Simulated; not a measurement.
## 2H-WSSe bilayer, 2H (AA'): dipole of the cell against applied field, fitted and tested on a withheld row

System: 2H-WSSe bilayer, 2H (AA'), 2 Se, 2 W and 2 S in the cell. Cell as run: a = 3.218, b = 3.218, c = 27.501 Å, angles 90.0, 90.0, 120.0°, 6 atoms. From the study “2H-WSSe bilayer (2H stacking) in a perpendicular field”.

Method: plane-wave DFT, PBE-D3(BJ), built-in PAW; response to a field along the normal, atoms held. The program's warnings: xc potential rough in thin density. Semilocal functionals give gaps that are too small, and excitons are not included. Spin-orbit coupling is left out, which matters for the bands of elements this heavy.

Computed values, one withheld:

| applied field (V/Å) | dipole of the cell (e·Å) |
| --- | --- |
| -0.4 | -0.2819 |
| -0.3 | -0.2286 |
| -0.2 | -0.1753 |
| -0.1 | -0.1220 |
| -0.05 | -0.0953 |
| 0 | -0.0687 |
| 0.05 | -0.0420 |
| 0.1 | ? |
| 0.2 | 0.0381 |
| 0.3 | 0.0916 |
| 0.4 | 0.1452 |

Q: What dipole of the cell should the row at applied field = 0.1 V/Å hold? Fit a suitable law to the other rows.

**Law.** In a weak field the induced dipole is proportional to the field, so the points should lie on a straight line whose intercept is the permanent dipole. In symbols, p = c0 + c1 F, with dipole of the cell in e·Å.

**Fit.** Least squares on 10 rows: the means are -0.01 for F and -0.07389 for the value; the sums about the means are Sxx = 0.594 and Sxy = 0.317056. So c1 = Sxy/Sxx = 0.533764 and c0 = -0.07389 − c1 × (-0.01) = -0.068552.

| applied field (V/Å) | computed | fit | computed − fit |
| --- | --- | --- | --- |
| -0.4 | -0.2819 | -0.28206 | 0.00016 |
| -0.3 | -0.2286 | -0.22868 | 0.00008 |
| -0.2 | -0.1753 | -0.17530 | 0.00000 |
| -0.1 | -0.1220 | -0.12193 | -0.00007 |
| -0.05 | -0.0953 | -0.09524 | -0.00006 |
| 0 | -0.0687 | -0.06855 | -0.00015 |
| 0.05 | -0.0420 | -0.04186 | -0.00014 |
| 0.2 | 0.0381 | 0.03820 | -0.00010 |
| 0.3 | 0.0916 | 0.09158 | 0.00002 |
| 0.4 | 0.1452 | 0.14495 | 0.00025 |

The slope, 0.534 e Å²/V, is the response of the cell; times 14.40 eV Å it is a polarisability volume α of 7.69 Å³. Over the cell's area of 8.97 Å², 4πα/A = 10.8 Å, which in a slab model is d (1 − 1/ε).

**Prediction.** At applied field = 0.1 V/Å the law predicts -0.01518 e·Å. The computed value is -0.0153 e·Å, 0.00012 below the prediction. The row lies between fitted rows, so this is an interpolation. The miss is about equal to the rms residual of the fit, 0.00012.

Wall times in the study that this comes from, which may hold more runs than are used here (PBE-D3(BJ), WSeS, 6 atoms, k-mesh 18×18×1, cutoff 420 eV), all on 4 threads of Intel Xeon at 2.50GHz (Skylake/Cascade Lake), shared host:

| run | runs | wall time |
| --- | --- | --- |
| SCF, bands and DOS | 1 | 47 s |
| SCF and bands | 10 | 48 to 51 s each |

[Hosts, paths, dates, database ids (printed as entryN), source tags and the programs' standing remarks are cut or masked in the printed files.]

[Maps of the electrostatic potential energy from the program leave out the sawtooth potential of an applied field or a dipole correction, so their vacuum need not be flat; planar profiles and work functions include it.]
